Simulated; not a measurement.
# Dielectric response of KF (110) films

Wanted: ε of rocksalt KF (110) by finite fields on slabs, and the band edges against the vacuum where run.

Program: an electronic-structure code. Level of theory: plane-wave DFT, LDA, built-in PAW (set soft_1); PAW set soft_1, in the first sound run; inputs show where later runs differ. Results are calculated unless marked as measured.

**1. Starting point**

The cell holds 10 atoms: 5 K and 5 F. Cell: a = 3.783 Å, b = 5.350 Å, c = 25.566 Å, α = 90.0°, β = 90.0°, γ = 90.0°. It derives from KF (rocksalt KF). Vacuum lies along c.

**2. Relaxation, 10 atoms, units 5**

The structure is relaxed first, because levels and dipoles at a surface follow the positions of the outer atoms.

input.yaml

```yaml
crystal:
  lattice:
    - [3.78302128, 0.0, 0.0]
    - [0.0, 5.35, 0.0]
    - [0.0, 0.0, 25.5660425587]
  atoms:
    - { symbol: K, position: [0.5, 0.5, 0.3520294539] }
    - { symbol: F, position: [0.5, 0.0, 0.3520294539] }
    - { symbol: K, position: [0.0, 0.0, 0.4260147269] }
    - { symbol: F, position: [0.0, 0.5, 0.4260147269] }
    - { symbol: K, position: [0.5, 0.5, 0.5] }
    - { symbol: F, position: [0.5, 0.0, 0.5] }
    - { symbol: K, position: [0.0, 0.0, 0.5739852731] }
    - { symbol: F, position: [0.0, 0.5, 0.5739852731] }
    - { symbol: K, position: [0.5, 0.5, 0.6479705461] }
    - { symbol: F, position: [0.5, 0.0, 0.6479705461] }
kpoints:
  mp_grid: { grid: [8, 6, 1] }
hamiltonian:
  xc: lda
  pseudopotentials: { kind: paw, paw: { folder: soft_1 }, xc_functional: pbe }
scf:
  occupations: { method: fixed }
  convergence: { dr2_threshold: 1.0e-09 }
efield:
  axis: 3
  dipole_correction: true
  ramp_position: 0.97
  ramp_width: 0.06
relax:
  f_tol: 0.003
  max_steps: 100
output:
  write_potential: true
  write_density: true
  volumetric_format: npy
```

Started as:

```bash
> dft run input.yaml --threads 4 --pin off --max-ram 8192MiB --backend cpu --events-out ev --progress --plain --runs-dir out
```

Numbers of over 12 decimals in the logs are rounded to 6 here.

Output:

```text
Engine: dft, aarch64-unknown-linux-gnu
Pseudopotentials: kind: paw
Pseudopotential: K, paw, valence charge 9, recommended cutoff 420 eV (normal), soft_1/K.paw
Pseudopotential: F, paw, valence charge 7, recommended cutoff 420 eV (normal), soft_1/F.paw
Functional definition: SPW92
  exchange = slater_x
  correlation = pw_c
Crystal: 10 atoms, lattice volume = 517.435 Å³
Basis set: ecut = 420 eV, 10061 PW (Γ)
Bands: 50, of which v1, the nominal top of the filled ones, is band 40 counted from 1 (39 counted from 0)
Symmetry: 4 space group operations
k-points: 20 of 48
Non-local potential: K, projectors of the file, l = 0: 3, l = 1: 2, l = 2: 2
Non-local potential: F, projectors of the file, l = 0: 2, l = 1: 2, l = 2: 1
PAW form: soft (Blöchl's): semilocal exchange-correlation on the pseudo side does not see the compensation charge
PAW frozen core: K, regenerated for the run's functional, and the local potential with it (the file was generated under x = pbe(κ = 0.804, μ = 0.219515), c = pbe(β = 0.066725))
PAW frozen core: F, regenerated for the run's functional, and the local potential with it (the file was generated under x = pbe(κ = 0.804, μ = 0.219515), c = pbe(β = 0.066725))
PAW one-centre angular grid: K, 110 points (default); XC on 64 Gauss nodes
PAW one-centre angular grid: F, 110 points (default); XC on 64 Gauss nodes
Initial density: superposition of atomic densities (neutral atoms: chi_scale 0, normalization atom)
Initial wavefunctions: pseudopotential atomic-orbital guess
Functional: x = slater, c = lda
SCF iter   1: F=—  HF=-11469.457422 eV  |F-HF|=—  |Δ(HF+E_count)|=         —  Δρ=5.61e-2  dr2=2.02e1  ethr=3.10e-3  p=0.000 e·Å  D=3.72e-14 V/Å  ΔV_dip=-0.00 eV  dr2_dipole=3.90e-11  V_vac-E_F(+/−)=13.26/13.26 eV  ⟨swp⟩=6.0  Hψ=3613  notcnv=0  defer=140
efield: sawtooth ramp at fractional position 0.9700 (set: `efield.ramp_position`, or a place that a band, a saddle search or an elastic batch's reference lends), width 0.0600; the density the first Hamiltonian is built on has a dipole p = 0.000 e·Å; the dipole correction subtracts the counter field D = 3.72e-14 V/Å, which shifts the + side's vacuum level by -0.00 eV against the − side's; the planar-averaged density in the ramp window peaks in size at 4.1e-8 e/Å³
preconditioner: auto → Resta (q_TF=auto, 1.999 Å⁻¹)  ε∞=1.6  [insulator: Δε(μ)=7.912 eV  Ē_g=16.958 eV  n_scr=60 (ndim 8)  ℏωp=13.7 eV  f_vac=0.556  ε∞_Penn≈1.6  vacuum switching on, ρ_ref=2.1e-2 e/Å³]
SCF iter   2: F=—  HF=-11463.302686 eV  |F-HF|=—  |Δ(HF+E_count)|=    6.15e0  Δρ=3.94e-2  dr2=3.48e0  ethr=3.10e-3  p=-0.000 e·Å  D=-1.11e-6 V/Å  ΔV_dip=0.00 eV  dr2_dipole=2.22e-11  V_vac-E_F(+/−)=7.26/7.26 eV  ⟨swp⟩=4.1  Hψ=2424  notcnv=0  defer=141  κ⁻¹=1.0e0(r=1)
SCF iter   3: F=—  HF=-11462.392290 eV  |F-HF|=—  |Δ(HF+E_count)|=   9.10e-1  Δρ=7.78e-3  dr2=5.46e-1  ethr=3.10e-3  p=-0.000 e·Å  D=-3.43e-7 V/Å  ΔV_dip=0.00 eV  dr2_dipole=1.44e-10  V_vac-E_F(+/−)=7.51/7.51 eV  ⟨swp⟩=2.0  Hψ=1974  notcnv=0  defer=119
density mixer auto → msr1: gapped (density of states about μ 0.00 of a free-electron gas's, 60 screened modes)
SCF iter   4: F=—  HF=-11462.207706 eV  |F-HF|=—  |Δ(HF+E_count)|=   1.85e-1  Δρ=3.09e-3  dr2=4.02e-2  ethr=6.83e-4  p=0.000 e·Å  D=5.81e-6 V/Å  ΔV_dip=-0.00 eV  dr2_dipole=6.41e-10  V_vac-E_F(+/−)=5.72/5.72 eV  ⟨swp⟩=3.0  Hψ=1577  notcnv=0  defer=155
SCF iter   5: F=—  HF=-11462.199707 eV  |F-HF|=—  |Δ(HF+E_count)|=   8.00e-3  Δρ=1.03e-3  dr2=3.15e-3  ethr=5.03e-5  p=-0.000 e·Å  D=-1.98e-6 V/Å  ΔV_dip=0.00 eV  dr2_dipole=5.02e-11  V_vac-E_F(+/−)=5.97/5.97 eV  ⟨swp⟩=3.5  Hψ=1670  notcnv=0  defer=160
SCF iter   6: F=—  HF=-11462.199548 eV  |F-HF|=—  |Δ(HF+E_count)|=   1.59e-4  Δρ=4.64e-4  dr2=7.10e-4  ethr=3.93e-6  p=-0.000 e·Å  D=-1.32e-6 V/Å  ΔV_dip=0.00 eV  dr2_dipole=1.13e-11  V_vac-E_F(+/−)=5.95/5.95 eV  ⟨swp⟩=2.2  Hψ=1672  notcnv=0  defer=160
SCF iter   7: F=—  HF=-11462.199572 eV  |F-HF|=—  |Δ(HF+E_count)|=   2.42e-5  Δρ=9.67e-5  dr2=4.68e-5  ethr=8.87e-7  p=0.000 e·Å  D=8.43e-8 V/Å  ΔV_dip=-0.00 eV  dr2_dipole=1.02e-13  V_vac-E_F(+/−)=5.91/5.91 eV  ⟨swp⟩=2.0  Hψ=1664  notcnv=0  defer=160
SCF iter   8: F=—  HF=-11462.199568 eV  |F-HF|=—  |Δ(HF+E_count)|=   4.75e-6  Δρ=1.47e-5  dr2=1.05e-6  ethr=5.85e-8  p=0.000 e·Å  D=1.17e-8 V/Å  ΔV_dip=-0.00 eV  dr2_dipole=2.12e-14  V_vac-E_F(+/−)=5.92/5.92 eV  ⟨swp⟩=2.0  Hψ=1265  notcnv=0  defer=157
SCF iter   9: F=—  HF=-11462.199373 eV  |F-HF|=—  |Δ(HF+E_count)|=   1.94e-4  Δρ=7.08e-6  dr2=1.62e-7  ethr=1.31e-9  p=-0.000 e·Å  D=-3.61e-8 V/Å  ΔV_dip=0.00 eV  dr2_dipole=6.37e-14  V_vac-E_F(+/−)=5.92/5.92 eV  ⟨swp⟩=2.0  Hψ=1660  notcnv=0  defer=141
SCF iter  10: F=—  HF=-11462.199373 eV  |F-HF|=—  |Δ(HF+E_count)|=   2.94e-8  Δρ=8.66e-7  dr2=2.11e-9  ethr=2.02e-10  p=0.000 e·Å  D=2.23e-9 V/Å  ΔV_dip=-0.00 eV  dr2_dipole=2.34e-15  V_vac-E_F(+/−)=5.92/5.92 eV  ⟨swp⟩=2.0  Hψ=1492  notcnv=0  defer=141
SCF iter  11: F=-11462.199373 eV  HF=-11462.199373 eV  |F-HF|=1.35e-10  |Δ(HF+E_count)|=   1.48e-9  Δρ=2.83e-7  dr2=2.08e-10  ethr=1.25e-12  p=0.000 e·Å  D=2.07e-8 V/Å  ΔV_dip=-0.00 eV  dr2_dipole=2.33e-15  V_vac-E_F(+/−)=5.92/5.92 eV  ⟨swp⟩=6.2  Hψ=4911  notcnv=0
SCF 1 converged in 11 iterations: F = -11462.199373 eV  dr2 = 2.08e-10
  greatest PAW one-centre occupation: 0.985 electrons in one spin orbital (limit 2), on the K atom at site 2 (counted from 0), in its partial waves of l = 0
relax step   1: F+E_penalty+E_count = -11462.19937347 eV  Δ(F+E_penalty+E_count) = +0.000e0 eV  max|allowed force component| = 4.338e-1 eV/Å  Δτ_max = 0.0000 Å  (11 SCF iters, accepted)
Initial density: handed on by an earlier stage of this run
Initial wavefunctions: those handed on with the density
iter 1 solved again at ethr=2.79e-4 eV; its pass at ethr=3.10e-3 eV (dr2=2.23e-1 eV) is discarded
SCF iter   1: F=—  HF=-11462.513863 eV  |F-HF|=—  |Δ(HF+E_count)|=         —  Δρ=4.83e-3  dr2=2.24e-1  ethr=2.79e-4  p=0.000 e·Å  D=2.07e-8 V/Å  ΔV_dip=-0.00 eV  dr2_dipole=2.12e-14  V_vac-E_F(+/−)=6.17/6.17 eV  ⟨swp⟩=1.3  Hψ=3813  notcnv=0  defer=138
efield: sawtooth ramp at fractional position 0.9700 (set: `efield.ramp_position`, or a place that a band, a saddle search or an elastic batch's reference lends), width 0.0600; the density the first Hamiltonian is built on has a dipole p = 0.000 e·Å; the dipole correction subtracts the counter field D = 2.07e-8 V/Å, which shifts the + side's vacuum level by -0.00 eV against the − side's; the planar-averaged density in the ramp window peaks in size at 7.3e-8 e/Å³
[...]
SCF 3 converged in 10 iterations: F = -11462.478098 eV  dr2 = 5.69e-11
  greatest PAW one-centre occupation: 0.985 electrons in one spin orbital (limit 2), on the K atom at site 6 (counted from 0), in its partial waves of l = 0
relax step   3: F+E_penalty+E_count = -11462.47809759 eV  Δ(F+E_penalty+E_count) = -5.002e-2 eV  max|allowed force component| = 9.193e-2 eV/Å  Δτ_max = 0.1936 Å  (10 SCF iters, accepted)
[...]
relax step   4: F+E_penalty+E_count = -11462.48070147 eV  Δ(F+E_penalty+E_count) = -2.604e-3 eV  max|allowed force component| = 2.660e-2 eV/Å  Δτ_max = 0.0362 Å  (8 SCF iters, accepted)
[...]
relax step   5: F+E_penalty+E_count = -11462.48092970 eV  Δ(F+E_penalty+E_count) = -2.282e-4 eV  max|allowed force component| = 2.645e-2 eV/Å  Δτ_max = 0.0176 Å  (8 SCF iters, accepted)
SCF iter   1: F=—  HF=-11462.481304 eV  |F-HF|=—  |Δ(HF+E_count)|=         —  Δρ=1.15e-4  dr2=1.77e-4  ethr=2.21e-6  p=0.000 e·Å  D=1.32e-7 V/Å  ΔV_dip=-0.00 eV  dr2_dipole=1.19e-13  V_vac-E_F(+/−)=5.95/5.95 eV  ⟨swp⟩=4.4  Hψ=2274  notcnv=0  defer=160
efield: sawtooth ramp at fractional position 0.9700 (set: `efield.ramp_position`, or a place that a band, a saddle search or an elastic batch's reference lends), width 0.0600; the density the first Hamiltonian is built on has a dipole p = 0.000 e·Å; the dipole correction subtracts the counter field D = 1.32e-7 V/Å, which shifts the + side's vacuum level by -0.00 eV against the − side's; the planar-averaged density in the ramp window peaks in size at 2.6e-8 e/Å³
preconditioner: auto → Resta (q_TF=auto, 1.999 Å⁻¹)  ε∞=1.8  [insulator: Δε(μ)=4.914 eV  Ē_g=14.917 eV  n_scr=60 (ndim 8)  ℏωp=13.7 eV  f_vac=0.636  ε∞_Penn≈1.8  vacuum switching on, ρ_ref=1.6e-2 e/Å³]
SCF iter   2: F=—  HF=-11462.481339 eV  |F-HF|=—  |Δ(HF+E_count)|=   3.55e-5  Δρ=5.62e-5  dr2=3.49e-5  ethr=2.21e-7  p=0.000 e·Å  D=4.28e-8 V/Å  ΔV_dip=-0.00 eV  dr2_dipole=5.42e-15  V_vac-E_F(+/−)=5.97/5.97 eV  ⟨swp⟩=3.2  Hψ=1670  notcnv=0  defer=158  κ⁻¹=1.0e0(r=1)
density mixer auto → broyden: gapped, where msr1 would fit the directions that read negative (density of states about μ 0.00 of a free-electron gas's, 60 screened modes)
SCF iter   3: F=—  HF=-11462.481359 eV  |F-HF|=—  |Δ(HF+E_count)|=   1.93e-5  Δρ=2.74e-5  dr2=3.62e-6  ethr=4.37e-8  p=0.000 e·Å  D=1.08e-8 V/Å  ΔV_dip=-0.00 eV  dr2_dipole=8.31e-16  V_vac-E_F(+/−)=5.98/5.98 eV  ⟨swp⟩=3.0  Hψ=1599  notcnv=0  defer=157  κ⁻¹=1.7e-1(r=2)
SCF iter   4: F=—  HF=-11462.481167 eV  |F-HF|=—  |Δ(HF+E_count)|=   1.91e-4  Δρ=9.99e-6  dr2=4.53e-7  ethr=4.52e-9  p=0.000 e·Å  D=8.28e-10 V/Å  ΔV_dip=-0.00 eV  dr2_dipole=1.28e-15  V_vac-E_F(+/−)=5.98/5.98 eV  ⟨swp⟩=2.0  Hψ=1733  notcnv=0  defer=146  κ⁻¹=1.1e-2(r=3)
SCF iter   5: F=—  HF=-11462.481168 eV  |F-HF|=—  |Δ(HF+E_count)|=   2.08e-7  Δρ=3.17e-6  dr2=3.15e-8  ethr=5.66e-10  p=0.000 e·Å  D=1.06e-8 V/Å  ΔV_dip=-0.00 eV  dr2_dipole=1.12e-16  V_vac-E_F(+/−)=5.98/5.98 eV  ⟨swp⟩=2.0  Hψ=1371  notcnv=0  defer=147  κ⁻¹=8.7e-4(r=4)
SCF iter   6: F=—  HF=-11462.481168 eV  |F-HF|=—  |Δ(HF+E_count)|=   1.36e-8  Δρ=1.06e-6  dr2=3.72e-9  ethr=3.93e-11  p=0.000 e·Å  D=7.87e-9 V/Å  ΔV_dip=-0.00 eV  dr2_dipole=4.76e-15  V_vac-E_F(+/−)=5.98/5.98 eV  ⟨swp⟩=2.0  Hψ=1560  notcnv=0  defer=147  κ⁻¹=1.9e-4(r=5)
SCF iter   7: F=-11462.481168 eV  HF=-11462.481168 eV  |F-HF|=9.22e-10  |Δ(HF+E_count)|=   1.51e-9  Δρ=3.96e-7  dr2=3.86e-10  ethr=1.25e-12  p=-0.000 e·Å  D=-6.58e-9 V/Å  ΔV_dip=0.00 eV  dr2_dipole=1.82e-15  V_vac-E_F(+/−)=5.98/5.98 eV  ⟨swp⟩=6.9  Hψ=5046  notcnv=0
SCF 6 converged in 7 iterations: F = -11462.481168 eV  dr2 = 3.86e-10
relax step   6: F+E_penalty+E_count = -11462.48116765 eV  Δ(F+E_penalty+E_count) = -2.379e-4 eV  max|allowed force component| = 5.159e-4 eV/Å  Δτ_max = 0.0074 Å  (7 SCF iters, accepted)
NSCF: frozen V_eff on 20 k-points
the search or the solves at the SCF's close seem to have found levels that the self-consistency loop had missed (the run counts 3). By its estimate they hold under 1e-12 electrons; where the run keeps them, the occupations were computed again with them
WARN: The output density's exchange-correlation potential varies sharply where the density is thin. Do not read a vacuum level from v_tot or v_xc, or from such a field of the output density. On a cell that repeats whose density bears no net charge and no dipole along the vacuum's axis use v_es (v_loc + v_h of the components); under efield.dipole_correction with no amplitude use v_es + v_field, which holds any externa [...]
SCF converged after 7 iterations
Stability not checked: this state was not tested for a lower state beside it, because the mixer in use, unlike msr1, does not test its closes by its own steps (another_mixer; see scf.mixing.algorithm and scf.lower_state_search)
Free energy (F): -11462.481168 eV
Harris-Foulkes:  -11462.481168 eV  (|F-HF|=9.22e-10)
Internal energy: -11462.481168 eV  (E = F + TS)
E sigma→0 (E₀):  -11462.481168 eV
Fermi energy:    -3.175984 eV
Dipole field:    D = 0.000000 V/Å  (p = 0.000000 e·Å, saw-weighted, corrected)
Work function:   Φ+ = 5.9811 eV   Φ− = 5.9811 eV
Levels:          The Fermi level and band energies are counted from a zero that moves with the ramp; work functions are not
--- Per-component energies (eV) ---
  E_band       = -1029.831221
  E_kinetic    = 2259.297435
  E_local      = -59206.779725  (includes V_loc(G=0)·N_el)
  E_nonlocal   = 523.441739
  E_hartree    = 28614.947675
  E_xc         = -1047.041254
  E_vxc        = -1313.576524  (∫ρ·V_xc dr)
  E_paw        = -4672.708218  (= ΣΔE_a)
  E_vpaw       = -522.113553  (= ΣTr[D̂ρ^β])
  E_aug_tail   = 0.003496  (compensation charges beyond the density's cutoff)
  E_efield     = 0.000000  (sawtooth field / dipole correction)
  E_vefield    = 0.000000  (∫n·V_field dr)
  E_ewald      = 22064.503924
  E_core_change = 1.853759  (= ΣΔE_core)
  E_smearing   = -0.000000  (= −TS)
  E_closure    = 0.000000  (closes the sum)
  Σ components = -11462.481168   (vs F -11462.481168, Δ=0.00e0)
--- Forces (eV/Å), atoms counted from 1 ---
  atom   1  K      0.00000000     0.00000000    -0.00001743
  atom   2  F      0.00000000     0.00000000     0.00013225
  atom   3  K      0.00000000     0.00000000    -0.00051585
  atom   4  F      0.00000000     0.00000000    -0.00010195
  atom   5  K      0.00000000     0.00000000     0.00000002
  atom   6  F      0.00000000     0.00000000    -0.00000000
  atom   7  K      0.00000000     0.00000000     0.00051585
  atom   8  F      0.00000000     0.00000000     0.00010185
  atom   9  K      0.00000000     0.00000000     0.00001746
  atom  10  F      0.00000000     0.00000000    -0.00013230
  max |Σ_I F_I| component: 1.10e-7 eV/Å
--- Band table (eV; the first three rows and the last of 20) ---
  k-point 0: bands = [... 36 lower, -3.3678, -3.2737, -3.2376, -3.1760, 1.7072, 1.8789, 2.8212, 3.2896, ... 6 higher]
  k-point 1: bands = [... 36 lower, -3.4482, -3.2782, -3.2433, -3.1817, 1.8870, 2.0307, 2.9866, 3.4731, ... 6 higher]
  k-point 2: bands = [... 36 lower, -3.4569, -3.2887, -3.2549, -3.1928, 2.3394, 2.4343, 3.4473, 3.8939, ... 6 higher]
  k-point 19: bands = [... 36 lower, -3.4532, -3.3680, -3.2716, -3.2673, 4.4626, 4.4711, 4.9747, 5.0102, ... 6 higher]
--- Relaxed structure (6 steps of the walk, 6 accepted, 0 SCFs on fresh bases) ---
  F+E_penalty+E_count = -11462.48116765 eV   max|allowed force component| = 5.159e-4 eV/Å
  atoms:
    - { symbol: K, position: [0.500000, 0.500000, 0.364735] }
    - { symbol: F, position: [0.500000, 0.0, 0.366141] }
    - { symbol: K, position: [0.0, 0.0, 0.429468] }
    - { symbol: F, position: [0.0, 0.500000, 0.428677] }
    - { symbol: K, position: [0.500000, 0.500000, 0.500000] }
    - { symbol: F, position: [0.500000, 0.0, 0.500000] }
    - { symbol: K, position: [0.0, 0.0, 0.570532] }
    - { symbol: F, position: [0.0, 0.500000, 0.571323] }
    - { symbol: K, position: [0.500000, 0.500000, 0.635265] }
    - { symbol: F, position: [0.500000, 0.0, 0.633859] }
```

The job ended after 57 s (4 threads of Arm Neoverse V2, shared host; peak memory 0.96 GiB).

The steps of the relaxation:

```tsv
step	energy less that of the first step (eV)	largest force component (eV/Å)
1	0.0000	0.4338
2	-0.2287	0.1658
3	-0.2787	0.0919
4	-0.2813	0.0266
5	-0.2816	0.0265
6	-0.2818	0.0005
```

Forces are held to the 4 operations that the run works with; a distortion that breaks them can't arise in this run.

The atoms that moved most (Å):

```tsv
atom	dx	dy	dz	length
F10	0.000	0.000	-0.361	0.361
F2	0.000	0.000	0.361	0.361
K1	0.000	0.000	0.325	0.325
K9	0.000	0.000	-0.325	0.325
K3	0.000	0.000	0.088	0.088
K7	0.000	0.000	-0.088	0.088
F8	0.000	0.000	-0.068	0.068
F4	0.000	0.000	0.068	0.068
```

Numbers from this step:

- gap on the k-mesh: 4.883 eV
- dipole along the normal: 8.32e-8 e·Å
- ionisation energy, upper face: 5.981 eV
- electron affinity, upper face: 1.098 eV

Running mean over 1.892 Å of the planar mean; the ramp of the sawtooth is left out. The electron's electrostatic potential energy less the highest filled level by z:

z (Å), electron's electrostatic potential energy less the highest filled level (eV) and a bar:
```
      3.0       5.98 ##############################
      3.5       5.98 ##############################
      4.0       5.98 ##############################
      4.5       5.98 ##############################
      5.0       5.98 ##############################
      5.5       5.98 ##############################
      6.0       5.98 ##############################
      6.5       5.98 ##############################
      7.0       5.95 ##############################
      7.5       5.83 #############################
      8.0       5.04 #########################
      8.5       3.09 ###############
      9.0       1.49 #######
      9.5       0.82 ####
     10.0       0.10 
     10.5       0.28 #
     11.0       0.90 ####
     11.5       0.84 ####
     12.0       0.76 ####
     12.5       0.94 ####
     13.0       0.96 #####
     13.5       0.77 ####
     14.0       0.81 ####
     14.5       0.93 ####
     15.0       0.38 ##
     15.5       0.06 
     16.0       0.71 ###
     16.5       1.38 #######
     17.0       2.82 ##############
     17.5       4.84 ########################
     18.0       5.79 #############################
     18.5       5.95 ##############################
     19.0       5.97 ##############################
     19.5       5.98 ##############################
     20.0       5.98 ##############################
     20.5       5.98 ##############################
     21.0       5.98 ##############################
     21.5       5.98 ##############################
     22.0       5.98 ##############################
     22.5       5.98 ##############################
```

The relaxation took 6 steps and lowered the energy by 0.28 eV; the largest force on the free atoms ends at 5.2e-4 eV/Å.

The gap is 4.88 eV, with the valence edge 5.98 eV and the conduction edge 1.10 eV under the upper vacuum level.

[end of part 1 of 5]

[Logs are printed without paths, hosts, clocks, repeated set-up lines and the standing remarks that a program may print on its own settings, such as how far it seeks lower states.]

[Hosts, paths, dates, database ids (printed as entryN), source tags and the programs' standing remarks are cut or masked in the printed files.]

[Maps of the electrostatic potential energy from the program leave out the sawtooth potential of an applied field or a dipole correction, so their vacuum need not be flat; planar profiles and work functions include it.]
